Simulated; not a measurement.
**AsP (honeycomb bilayer): band gap by G0W0 on PBE**

How far does one-shot GW move the PBE gap of AsP (honeycomb bilayer)?

Program: an electronic-structure code. Level of theory: PBE, then G0W0 on it, plane waves, PAW. Results are calculated unless marked as measured.

This is a report of a sequence of runs, with most program output left out.

**1. Starting point**

The cell holds 4 atoms: 2 P and 2 As. Its edges and angles: a = 3.440 Å, b = 3.440 Å, c = 39.100 Å, α = 90.0°, β = 90.0°, γ = 120.0°. Regions: layer 1 (PAs-hc), 2 atoms (1 P and 1 As); layer 2 (PAs-hc), 2 atoms (1 P and 1 As). Vacuum lies along c.

The start is a generated structure, not a measured one. At the settings of the band run the largest force is still 0.11 eV/Å. The default PAW set here is soft_2. Its files were made with PBE. The Coulomb interaction is cut off across the vacuum.

**2. Relaxation**

A relaxation at this level of theory: leftover forces would pass straight into the levels.

This step: DFT, PBE-D3(BJ), plane waves, PAW.

File input.yaml:

```yaml
crystal:
  lattice:
    - [3.44, 0.0, 0.0]
    - [-1.72, 2.979127389, 0.0]
    - [0.0, 0.0, 39.1]
  atoms:
    - { symbol: P, position: [0.3333333333, 0.6666666667, 0.4578005116] }
    - { symbol: As, position: [0.6666666667, 0.3333333333, 0.4240409208] }
    - { symbol: P, position: [0.3333333333, 0.6666666667, 0.5759590792] }
    - { symbol: As, position: [0.6666666667, 0.3333333333, 0.5421994884] }
  periodic: [true, true, false]
kpoints:
  mp_grid: { grid: [9, 9, 1] }
hamiltonian:
  xc: pbe
  dispersion: d3bj
scf:
  occupations: { method: fermi_dirac, width: 0.02 }
relax:
  f_tol: 0.01
  max_steps: 100
  cell: {}
```

Command:

```
> dft run input.yaml --threads 4 --pin off --max-ram 17510MiB --backend cpu --events-out ev --progress --plain --runs-dir out
```

Run time: 11 s. Hardware: 4 threads of Arm Neoverse V2, shared host; peak memory 0.63 GiB.

Step by step:

```
step  energy less that of the first step (eV)  largest force component (eV/Å)  volume (Å³)
   1                                   0.0000                          0.0487       400.70
   2                                  -0.0075                          0.1679       396.64
   3                                  -0.0115                          0.0262       398.27
   4                                  -0.0119                          0.0041       398.12
  5*                                  -0.0118                          0.0041       398.12
```

Relaxation steps marked * repeat the geometry before them on a plane-wave basis chosen anew for their cell, so energy and pressure can jump there.

Forces are held to the 6 operations that the run works with; a distortion that breaks them can't arise in this run.

```
cell as run  before  after  change
      a (Å)   3.440  3.429  -0.3 %
      b (Å)   3.440  3.429  -0.3 %
```

The atoms that moved most (Å, along periodic axes as changes of fractional coordinates times the final cell, across vacuum about the mean position):

```
atom     dx     dy      dz  length
  P1  0.000  0.000   0.127   0.127
 As4  0.000  0.000  -0.127   0.127
  P3  0.000  0.000  -0.125   0.125
 As2  0.000  0.000   0.125   0.125
```

The relaxed structure:

```xyz
4
Lattice="3.4289 0.0000 0.0000 -1.7144 2.9695 0.0000 0.0000 0.0000 39.1000" Properties=species:S:1:pos:R:3
P     0.0000    1.9797   18.0269
As    1.7144    0.9898   16.7046
P     0.0000    1.9797   22.3953
As    1.7144    0.9898   21.0733
```

**3. The PBE band structure**

The cheap functional maps the bands first; the places of the edges decide which points the dearer methods must see.

This step: DFT, PBE, plane waves, PAW.

The cell differs from the one that the last finished run ended in (c 39.100 → 34.600 Å).

File input.yaml:

```yaml
crystal:
  lattice:
    - [3.4288969082, 0.0, 0.0]
    - [-1.7144484541, 2.9695118294, 0.0]
    - [0.0, 0.0, 34.6]
  atoms:
    - { symbol: P, position: [0.3333333333, 0.6666666667, 0.4559815714] }
    - { symbol: As, position: [0.6666666667, 0.3333333333, 0.417764162] }
    - { symbol: P, position: [0.3333333333, 0.6666666667, 0.582235838] }
    - { symbol: As, position: [0.6666666667, 0.3333333333, 0.5440271961] }
  periodic: [true, true, false]
kpoints:
  mp_grid: { grid: [6, 6, 1] }
  band_path:
    path:
      - [0, 0, 0]
      - [0.5, 0, 0]
      - [0.3333333333333, 0.3333333333333, 0]
      - [0, 0, 0]
    npoints: 10
hamiltonian:
  xc: pbe
scf:
  occupations: { method: fermi_dirac, width: 0.02 }
  n_extra_bands: 5
output:
  eigenvalues: true
  forces: true
  stress: true
  write_density: true
  write_potential: true
  elf: true
  volumetric_format: npy
```

Wall time 3.8 s (4 threads); peak memory 0.62 GiB.

Numbers from this step:

| Item | Value |
| --- | --- |
| filled bands | 20 |
| gap | 0.7667 eV |
| valence top at | k = (0.067, 0.067, 0.000) |
| conduction bottom at | k = (0.350, 0.000, 0.000) |
| least direct gap | 1.542 eV |
| cell height | 34.6 Å |
| thickness between outer atoms | 5.691 Å |
| ionisation potential (top face) | 5.534 eV |
| electron affinity (top face) | 4.767 eV |

The gap is indirect, with the least direct gap 0.78 eV higher.

Electronic bands along the path, in eV, zero at the top of the highest nominally filled band:

```
  point  band 17  band 18  band 19  band 20  band 21  band 22  band 23  band 24
      Γ    -0.85    -0.46    -0.46    -0.10     2.03     2.64     2.92     2.92
halfway    -2.11    -1.71    -1.39    -0.42     1.13     1.81     3.80     3.92
      M    -2.89    -2.62    -2.49    -1.81     1.11     1.47     2.35     3.47
halfway    -3.61    -2.83    -2.58    -1.78     1.75     2.27     3.01     3.53
      K    -3.07    -3.05    -2.21    -2.12     0.81     1.93     3.63     3.79
halfway    -3.31    -2.91    -1.29    -0.49     2.29     2.75     3.06     3.55
      Γ    -0.85    -0.46    -0.46    -0.10     2.03     2.64     2.92     2.92
```

Valence density in the ca plane at fractional y = 0.333, with atoms of As within 0.2 Å of it. It is the smooth field of the valence electrons, not physical close to the nuclei.

Ten steps, logarithmic in the rise over the least value, from '0' (0 e/Å³) to '9' (26 e/Å³), each cell a mean:
```
00000000000000000012222111000012222111000000
00000000000000000125763110000125763210000000
00000000000000000137995210000137995210000000
00000000000000000136984210000136984210000000
00000000000000000123442110000123442110000000
00000000000000000011222111000011222111000000
00000000000000000000111111100000111111100000
00000000000000000000011111100000011111100000
00000000000000000001111111000001111111000000
```
Columns run along c (16.0 Å, from fractional 0.21 to 0.67 of the cell), rows up along a (3.4 Å). Atoms in or near the plane, at fractional coordinates: As at (0.42, 0.67), As at (0.54, 0.67).

ELF in the ca plane at fractional y = 0.333, with atoms of As within 0.2 Å of it. It is the smooth field of the valence electrons, not physical close to the nuclei.

Values, 5 rows by 16 columns, each cell a mean:
```
0.00 0.00 0.00 0.00 0.04 0.44 0.80 0.57 0.54 0.22 0.37 0.66 0.55 0.37 0.13 0.02
0.00 0.00 0.00 0.00 0.10 0.67 0.85 0.31 0.38 0.07 0.55 0.52 0.34 0.18 0.02 0.00
0.00 0.00 0.00 0.00 0.05 0.47 0.81 0.55 0.53 0.21 0.39 0.65 0.54 0.35 0.11 0.01
0.00 0.00 0.00 0.00 0.01 0.06 0.26 0.40 0.62 0.62 0.13 0.33 0.55 0.68 0.54 0.10
0.00 0.00 0.00 0.00 0.00 0.05 0.22 0.37 0.62 0.64 0.12 0.30 0.54 0.69 0.56 0.11
```
Columns run along c (16.0 Å, from fractional 0.21 to 0.67 of the cell), rows up along a (3.4 Å). Atoms in or near the plane, at fractional coordinates: As at (0.42, 0.67), As at (0.54, 0.67).

**4. The quasiparticle correction**

G0W0 replaces the xc potential by the self-energy, built once from these orbitals. Only a window of levels is corrected, while the sums run over the empty bands that the input names.

This step: G0W0 on PBE, plane waves, PAW.

input.yaml, the sections that differ from step 3:

```yaml
kpoints:
  mp_grid: { grid: [6, 6, 1] }
scf:
  occupations: { method: fixed }
  convergence: { dr2_threshold: 1.0e-10 }
gw:
  n_empty_bands: 519
  ecut_chi: 75.0
  qp_bands: [v2, c2]
  qp_kpoints: band_edges
  screening: { model: contour_deformation }
# crystal, hamiltonian: as in step 3
# output: removed
```

It took 5.5 min on 4 threads; peak memory 5.6 GiB.

Numbers from this step:

- bands summed: 539
- plane waves in the screening matrix: 559
- q-points in the mesh: 36
- G0W0 gap on the mesh: 1.604 eV
- k of the valence top: 0, 0.1667, 0
- k of the conduction bottom: 0.3333, 0.3333, 0
- starting gap on the mesh: 0.8288 eV
- Z at the valence top: 0.7342
- Z at the conduction bottom: 0.7526
- least direct G0W0 gap on the computed points: 2.683 eV

The gap on the mesh goes from 0.83 eV to 1.60 eV, a correction of +0.78 eV, though a band edge has moved to another state. The start differs from the 0.77 eV found before because this mesh misses an edge.

Limits: finite bands, cutoff and mesh; coarse mesh for a sheet; no spin-orbit coupling. v1 is the top filled band, c1 the lowest empty one. The levels before and after the correction (eV, zero at the valence-band top of each column):

```
           conduction bottom  valence top
Kohn-Sham               0.83         0.00
     G0W0               1.60         0.00
```

```
                        level  occupation  energy (eV)
Kohn-Sham      (0 0.167 0) v2           2       -1.137
Kohn-Sham      (0 0.167 0) v1           2        0.000
Kohn-Sham      (0 0.167 0) c1           0        1.816
Kohn-Sham      (0 0.167 0) c2           0        2.315
Kohn-Sham  (0.333 0.333 0) v2           2       -2.162
Kohn-Sham  (0.333 0.333 0) v1           2       -2.066
Kohn-Sham  (0.333 0.333 0) c1           0        0.860
Kohn-Sham  (0.333 0.333 0) c2           0        1.979
     G0W0      (0 0.167 0) v2           2       -1.073
     G0W0      (0 0.167 0) v1           2        0.000
     G0W0      (0 0.167 0) c1           0        2.763
     G0W0      (0 0.167 0) c2           0        3.257
     G0W0  (0.333 0.333 0) v2           2       -2.181
     G0W0  (0.333 0.333 0) v1           2       -2.078
     G0W0  (0.333 0.333 0) c1           0        1.604
     G0W0  (0.333 0.333 0) c2           0        2.810
```

The parts of the quasiparticle energy at the two band edges (eV; QP = start + Σx + Σc − Vxc):

```
 run               edge  start      Σx     Σc     Vxc     Z     QP
G0W0        valence top  -5.15  -14.94   1.10  -13.39  0.73  -5.61
G0W0  conduction bottom  -4.29   -7.30  -3.27  -10.85  0.75  -4.00
```

 Where G0W0 reorders the edges (G0W0), the two states listed lie further apart at the start than the starting gap.

**5. Spin-orbit coupling**

The many-body steps leave out spin-orbit coupling, so its effect is taken from a two-component run, with twice the bands.

This step: DFT, PBE with spin-orbit coupling, plane waves, PAW.

input.yaml, the sections that differ from step 4:

```yaml
kpoints:
  mp_grid: { grid: [6, 6, 1] }
  band_path:
    path:
      - [0.0, 0.0, 0.0]
      - [0.5, 0.0, 0.0]
      - [0.3333333333, 0.3333333333, 0.0]
      - [0.0666666667, 0.0666666667, 0.0]
      - [0.35, 0.0, 0.0]
      - [0.25, 0.0, 0.0]
    npoints: 1
scf:
  occupations: { method: fermi_dirac, width: 0.02 }
  n_extra_bands: 10
magnetization:
  noncollinear: true
  spin_orbit: true
output:
  eigenvalues: true
  forces: true
  stress: true
  write_density: true
  write_potential: true
  elf: true
  volumetric_format: npy
# crystal, hamiltonian: as in step 4
# gw: removed
```

Wall time 15 s (4 threads); peak memory 1.6 GiB.

Numbers from this step:

```yaml
gap: 0.7405 eV
valence_top_at: k = (0.067, 0.067, 0.000)
conduction_bottom_at: k = (0.350, 0.000, 0.000)
least_direct_gap: 1.506 eV
cell_height: 34.6 Å
thickness_between_outer_atoms: 5.691 Å
ionisation_potential_top_face: 5.524 eV
electron_affinity_top_face: 4.784 eV
```

The gap stands −0.03 eV against PBE.

With spin-orbit coupling the PBE gap goes from 0.767 eV to 0.740 eV, a change of −0.026 eV, read at the same corners and edge points and on the mesh. Added to the G0W0 gap, 1.604 eV, it gives 1.578 eV.

**6. Summary of results**

| Quantity | Value |
| --- | --- |
| PBE gap | 0.77 eV, indirect |
| G0W0 gap on the mesh | 1.60 eV, from k = (0.000, 0.167, 0.000) to k = (0.333, 0.333, 0.000) |
| with the spin-orbit change | 1.58 eV |
| GW settings | 6×6×1 mesh, 519 empty bands, screening to 75 eV |
| known limits | not at the basis limit; coarse mesh for a sheet |

In words: The correction moves the gap on the mesh from 0.83 eV to 1.60 eV (+0.78 eV). The two states that bound the G0W0 gap shift by −0.46 and +0.29 eV on the run's own scale; in a sheet such absolute shifts are far from their band limit. G0W0 reorders the edges: its gap runs from (0.000, 0.167, 0.000) to (0.333, 0.333, 0.000), states that lie 0.86 eV apart in PBE. Like for like they move by +0.74 eV; the correction varies over the zone, so a rigid shift is only rough here. Z is 0.73 and 0.75 at the edges, as usual for well-defined quasiparticles. The GW step took 5.5 min, about 88 times the 3.8 s of the PBE step. The run is at finite bands, cutoff and mesh; with a second rung (230 bands and 41 eV gave 1.46 eV, 539 bands and 75 eV 1.60 eV), a line in one over the bands estimates the limit at 1.71 eV on this mesh. The mesh in the plane is coarse for a sheet; gap and any exciton binding can still move on denser ones.

[Paths, hosts, dates, memory and timing lines, banners, echoed tables and standing remarks are left out of the program output.]

[Logs are printed without paths, hosts, clocks, repeated set-up lines and the standing remarks that a program may print on its own settings, such as how far it seeks lower states.]

[Runs of the session that timed out or met a known fault of the program may be left out.]

[Cells called generated may have been cut or substituted from an entry of the Crystallography Open Database or the Materials Project.]

[Hosts, paths, dates, database ids (printed as entryN), source tags and the programs' standing remarks are cut or masked in the printed files.]
